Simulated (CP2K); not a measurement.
Consider trioxane at its PBE geometry (Å).

```xyz
12

C     1.2808   -0.0076    0.3878
O     0.4108    0.9094    1.0473
C    -0.7816    1.0516    0.2879
O    -1.4331   -0.2007    0.1240
C    -0.5387   -1.1072   -0.5213
O     0.6697   -1.2847    0.2179
H     2.1597   -0.1449    1.0252
H     1.5638    0.4008   -0.6057
H    -0.5414    1.4822   -0.7077
H    -1.4555    1.7046    0.8512
H    -0.2960   -0.7245   -1.5351
H    -1.0386   -2.0790   -0.5713
```

Method: CP2K XAS_TDP, all-electron GAPW, PBEh(45%), aug-cc-pVDZ, TDA, GW2X-corrected core level, no relativity.

Q: Predict the bright core excitations at the C K edge.

Leading lines: C1 293.05 eV. The leading line of an atom is its first one with 35 % of the strongest within 2.5 eV of its lowest line over the strength cut. Core ionisation energies at this level: C1 295.32 eV.

The first six lines of each atom with a strength over 0.0015:

| atom | energy (eV) | states | strength, one atom | above the computed threshold |
| --- | --- | --- | --- | --- |
| C1 (bonded to 2 O and 2 H), 3 alike | 293.05 | 1 | 0.0274 |  |
|  | 293.35 | 1 | 0.0423 |  |
|  | 293.61 | 1 | 0.0255 |  |
|  | 294.16 | 1 | 0.0162 |  |
|  | 294.50 | 1 | 0.0022 |  |
|  | 294.71 | 1 | 0.0036 |  |

Lines are vertical, at one geometry, with no vibrational structure. GW2X ionisation energies and lines can be off by 1 to 2 eV either way, and a good line position may hide errors that cancel. These values hold no scalar relativity, about 0.1 eV for C 1s. Rydberg lines, and the discretised continuum above threshold, depend on the basis and the box.

Measured cost: 25 s on 2 threads of Arm Neoverse V1, shared host (CP2K, core-level spectrum, PBEh(45%), all-electron, C3H6O3, 12 atoms, basis aug-cc-pVDZ).

[Banner, clock and machine lines of the logs are left out without a mark of their own.]

[Logs are printed without paths, hosts, clocks, repeated set-up lines and the standing remarks that a program may print on its own settings, such as how far it seeks lower states.]

[Hosts, paths, dates, database ids (printed as entryN), source tags and the programs' standing remarks are cut or masked in the printed files.]
